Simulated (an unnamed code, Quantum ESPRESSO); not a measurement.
# The work function of Rh(100), 5 layers, one monolayer of Se on top sites, level by level, part 3 of 5

How much energy does it take to lift an electron out of Rh(100), 5 layers, one monolayer of Se on top sites, and how far do the settings matter?

Quantum ESPRESSO 7.5; plane-wave DFT, PBE, GBRV ultrasoft pseudopotentials; geometry and cross-check by the unnamed code with PAW datasets.

So far. Step 4 (SCF with pw.x: open boundaries by the effective …): The run needed 53 iterations to bring the estimated error under 1e-07 Ry; the largest force on any atom, held or free, is 0.57 eV/Å.

## Step 5: Self-consistent run: PBE, SPMS norm-conserving

Next, another level on the same atoms.

Level of this step: plane-wave DFT, PBE, SPMS norm-conserving pseudopotentials (Quantum ESPRESSO 7.5).

The input, spms-pbe.in:

```
&control
  prefix = 'spms-pbe'
  outdir = './out'
  pseudo_dir = './pseudo'
  calculation = 'scf'
  tprnfor = .true.
/
&system
  ibrav = 0
  nat = 6
  ntyp = 2
  ecutwfc = 60
  ecutrho = 240
  occupations = 'smearing'
  smearing = 'mv'
  degauss = 0.02
  assume_isolated = 'esm'
  esm_bc = 'bc1'
/
&electrons
  conv_thr = 1e-07
  mixing_beta = 0.4
  electron_maxstep = 120
  mixing_mode = 'local-TF'
/
ATOMIC_SPECIES
  Rh  102.9055  45_Rh_17_1.9_2.4_pbe_n_v1.0.upf
  Se  78.9710  34_Se_16_1.9_2.1_pbe_n_v1.0.upf
CELL_PARAMETERS angstrom
  2.68700576850000 0.00000000000000 0.00000000000000
  0.00000000000000 2.68700576850000 0.00000000000000
  0.00000000000000 0.00000000000000 26.60000000000000
ATOMIC_POSITIONS crystal
  Rh  0.000000000000 0.000000000000 -0.189203867081
  Rh  0.500000000000 0.500000000000 -0.117775295681
  Rh  0.000000000000 0.000000000000 -0.046346724281
  Rh  0.500000000000 0.500000000000 0.026904784729
  Rh  0.000000000000 0.000000000000 0.098720305945
  Se  0.000000000000 0.000000000000 0.189203867081
K_POINTS automatic
  10 10 1 0 0 0
```

Started as:

```console
$ OMP_NUM_THREADS=1 mpirun -n 4 pw.x -nk 4 -in spms-pbe.in > spms-pbe.out
```

What it wrote:

```text
[banner, memory and clock lines left out]
Program PWSCF v.7.5 starts
[citation notice left out]

[...]
Message from routine setup:
[...]
bravais-lattice index     =            0
     lattice parameter (alat)  =       5.0777  a.u.
     unit-cell volume          =    1296.0311 (a.u.)^3
     number of atoms/cell      =            6
     number of atomic types    =            2
     number of electrons       =       101.00
     number of Kohn-Sham states=           61
     kinetic-energy cutoff     =      60.0000  Ry
     charge density cutoff     =     240.0000  Ry
     scf convergence threshold =      1.0E-07
     mixing beta               =       0.4000
     number of iterations used =            8  local-TF  mixing
     Exchange-correlation= PBE
                           (   1   4   3   4   0   0   0)

     Effective Screening Medium Method
     Boundary Conditions: Vacuum-Slab-Vacuum
     total charge in unit cell        =   0.0000
     grid points for fit at edges     =        4

[...]
PseudoPot. # 1 for Rh read from file:
     ./pseudo/45_Rh_17_1.9_2.4_pbe_n_v1.0.upf
     Pseudo is Norm-conserving + core correction, Zval = 17.0
     Generated using ONCVPSP code by D. R. Hamann
     Using radial grid of 1578 points,  6 beta functions with:
                l(1) =   0
                l(2) =   0
                l(3) =   1
                l(4) =   1
                l(5) =   2
                l(6) =   2

     PseudoPot. # 2 for Se read from file:
     ./pseudo/34_Se_16_1.9_2.1_pbe_n_v1.0.upf
     Pseudo is Norm-conserving + core correction, Zval = 16.0
     Generated using ONCVPSP code by D. R. Hamann
     Using radial grid of 1204 points,  6 beta functions with:
                l(1) =   0
                l(2) =   0
                l(3) =   1
                l(4) =   1
                l(5) =   2
                l(6) =   2

     atomic species   valence    mass     pseudopotential
     Rh               17.00   102.90550     Rh( 1.00)
     Se               16.00    78.97100     Se( 1.00)

      8 Sym. Ops. (no inversion) found

[...]
number of k points=    21  Marzari-Vanderbilt smearing, width (Ry)=  0.0200
[...]
Dense  grid:    81391 G-vectors     FFT dimensions: (  25,  25, 250)

     Initial potential from superposition of free atoms

     starting charge     100.9968, renormalised to     101.0000

     negative rho (up, down):  2.462E-05 0.000E+00
     Starting wfcs are   59 randomized atomic wfcs +    2 random wfcs

     Self-consistent Calculation

     iteration #  1     ecut=    60.00 Ry     beta= 0.40
     Davidson diagonalization with overlap
     ethr =  1.00E-02,  avg # of iterations =  8.4

     Threshold (ethr) on eigenvalues was too large:
     Diagonalizing with lowered threshold

     Davidson diagonalization with overlap
     ethr =  8.33E-04,  avg # of iterations =  3.5

     negative rho (up, down):  9.142E-08 0.000E+00

     total energy              =   -1393.81943102 Ry
     estimated scf accuracy    <       0.77650253 Ry

     iteration #  2     ecut=    60.00 Ry     beta= 0.40
[...]
total energy              =   -1393.76333611 Ry
     estimated scf accuracy    <       0.48453562 Ry

     iteration #  3     ecut=    60.00 Ry     beta= 0.40
[...]
total energy              =   -1393.76087186 Ry
     estimated scf accuracy    <       0.30948305 Ry

     iteration #  4     ecut=    60.00 Ry     beta= 0.40
[...]
c_bands:  2 eigenvalues not converged
     c_bands:  2 eigenvalues not converged
[...]
total energy              =   -1393.78414732 Ry
     estimated scf accuracy    <       0.03309194 Ry

     iteration #  5     ecut=    60.00 Ry     beta= 0.40
[...]
c_bands:  2 eigenvalues not converged
     c_bands:  2 eigenvalues not converged
     c_bands:  1 eigenvalues not converged
     c_bands:  3 eigenvalues not converged
     c_bands:  3 eigenvalues not converged
     c_bands:  1 eigenvalues not converged
[...]
total energy              =   -1393.81953899 Ry
     estimated scf accuracy    <       0.01708368 Ry

     iteration #  6     ecut=    60.00 Ry     beta= 0.40
[...]
c_bands:  1 eigenvalues not converged
     c_bands:  1 eigenvalues not converged
     c_bands:  1 eigenvalues not converged
     c_bands:  1 eigenvalues not converged
[...]
total energy              =   -1393.82088376 Ry
     estimated scf accuracy    <       0.01571105 Ry

[...]
iteration # 31     ecut=    60.00 Ry     beta= 0.40
[...]
total energy              =   -1393.81606875 Ry
     estimated scf accuracy    <       0.00000111 Ry

     iteration # 32     ecut=    60.00 Ry     beta= 0.40
[...]
total energy              =   -1393.81608818 Ry
     estimated scf accuracy    <       0.00000084 Ry

     iteration # 33     ecut=    60.00 Ry     beta= 0.40
[...]
total energy              =   -1393.81606332 Ry
     estimated scf accuracy    <       0.00000011 Ry

     iteration # 34     ecut=    60.00 Ry     beta= 0.40
[...]
End of self-consistent calculation

          k = 0.0000 0.0000 0.0000 ( 10131 PWs)   bands (ev):

   -83.4906 -83.4332 -83.3779 -83.1235 -82.8432 -53.4042 -53.3652 -53.2718
   -53.2717 -53.2717 -51.6041 -51.4262 -51.2288 -51.2288 -51.2014 -51.1463
   -51.1463 -51.0475 -51.0475 -51.0192 -50.7623 -50.7623 -50.6144 -50.5838
   -50.5838 -20.6972 -12.1553 -11.2157 -10.6774 -10.3281 -10.2214  -9.9101
    -9.7746  -9.5933  -8.9944  -8.2722  -7.8618  -7.4136  -7.4136  -6.7485
    -6.7485  -6.3557  -6.0817  -5.8102  -5.7479  -5.7479  -5.4421  -5.0970
    -4.7147  -4.7147  -4.6087  -4.5038  -4.2072  -4.0532  -3.9353  -3.9353
    -2.5932  -1.6590  -1.6590  -1.3189  -0.1098

          k = 0.0000 0.1000 0.0000 ( 10161 PWs)   bands (ev):

   -83.4848 -83.4290 -83.3762 -83.1203 -82.8398 -53.4011 -53.3662 -53.2728
   -53.2716 -53.2706 -51.5918 -51.4339 -51.2679 -51.2391 -51.2210 -51.1421
   -51.1375 -51.0943 -51.0480 -51.0141 -50.7964 -50.7603 -50.6214 -50.6091
   -50.5814 -20.5275 -11.9054 -11.0139 -10.5062 -10.1481 -10.0598  -9.7602
    -9.5932  -9.4360  -8.8504  -8.1892  -7.7425  -7.4916  -7.3520  -7.0666
    -6.7829  -6.6296  -6.1476  -5.9799  -5.8307  -5.7349  -5.5296  -5.1318
    -5.0860  -5.0137  -4.8046  -4.4665  -4.3683  -4.1846  -3.8635  -3.5502
    -3.1290  -1.7475  -1.5293  -0.8844   0.1262

[...]
the Fermi energy is    -4.6715 ev

!    total energy              =   -1393.81603575 Ry
     estimated scf accuracy    <       0.00000004 Ry
     smearing contrib. (-TS)   =      -0.00033989 Ry
     internal energy E=F+TS    =   -1393.81569586 Ry

     The total energy is F=E-TS. E is the sum of the following terms:
     one-electron contribution =   36415.63660892 Ry
     hartree contribution      =  -18235.41212875 Ry
     xc contribution           =    -226.27427763 Ry
     ewald contribution        =  -19347.76589839 Ry

     convergence has been achieved in  34 iterations

     Forces acting on atoms (cartesian axes, Ry/au):

     atom    1 type  1   force =     0.00000000    0.00000000    0.01222624
     atom    2 type  1   force =     0.00000000    0.00000000   -0.02219694
     atom    3 type  1   force =     0.00000000    0.00000000    0.01015948
     atom    4 type  1   force =     0.00000000    0.00000000    0.00184001
     atom    5 type  1   force =     0.00000000    0.00000000   -0.00267054
     atom    6 type  2   force =     0.00000000    0.00000000    0.00101352

     Total force =     0.027513     Total SCF correction =     0.002637

[...]
```

This step gave:

```
free energy                                                    : -18963.8333 eV
Fermi energy                                                   : -4.671 eV
vacuum line at the lower end of the cell, over the Fermi level : 5.079 eV
vacuum line at the upper end of the cell, over the Fermi level : 4.264 eV
```

Electrostatic potential energy of an electron; zero at the Fermi level. Potential energy, planar mean against z:

z (Å), potential energy, planar mean (eV) and a bar from the least value:
```
    -13.0        5.1 ##############################
    -12.5        5.1 ##############################
    -12.0        5.1 ##############################
    -11.5        5.1 ##############################
    -11.0        5.1 ##############################
    -10.5        5.1 ##############################
    -10.0        5.1 ##############################
     -9.5        5.1 ##############################
     -9.0        5.1 ##############################
     -8.5        5.1 ##############################
     -8.0        5.1 ##############################
     -7.5        5.0 ##############################
     -7.0        4.8 ##############################
     -6.5        3.9 #############################
     -6.0        0.7 ###########################
     -5.5      -14.0 #################
     -5.0      -40.7 
     -4.5      -10.9 ####################
     -4.0       -3.3 #########################
     -3.5      -21.4 #############
     -3.0      -37.5 ##
     -2.5       -7.6 ######################
     -2.0       -4.5 ########################
     -1.5      -29.2 ########
     -1.0      -31.4 ######
     -0.5       -4.9 #######################
      0.0       -5.1 #######################
      0.5      -32.7 #####
      1.0      -27.8 ########
      1.5       -4.2 ########################
      2.0       -7.5 ######################
      2.5      -37.5 ##
      3.0      -20.6 #############
      3.5       -1.0 ##########################
      4.0        0.6 ###########################
      4.5       -7.8 ######################
      5.0      -14.9 #################
      5.5       -8.8 #####################
      6.0        0.5 ###########################
      6.5        3.5 #############################
      7.0        4.1 #############################
      7.5        4.2 #############################
      8.0        4.3 #############################
      8.5        4.3 #############################
      9.0        4.3 #############################
      9.5        4.3 #############################
     10.0        4.3 #############################
     10.5        4.3 #############################
     11.0        4.3 #############################
     11.5        4.3 #############################
     12.0        4.3 #############################
     12.5        4.3 #############################
     13.0        4.3 #############################
```

The upper face goes from 4.259 eV (PBE, GBRV) to 4.264 eV, a change of +0.005 eV.

[end of part 3 of 5]

[Logs are printed without paths, hosts, clocks, repeated set-up lines and the standing remarks that a program may print on its own settings, such as how far it seeks lower states.]

[Hosts, paths, dates, database ids (printed as entryN), source tags and the programs' standing remarks are cut or masked in the printed files.]

[Maps of the electrostatic potential energy from the unnamed code leave out the sawtooth potential of an applied field or a dipole correction, so their vacuum need not be flat; planar profiles and work functions include it.]
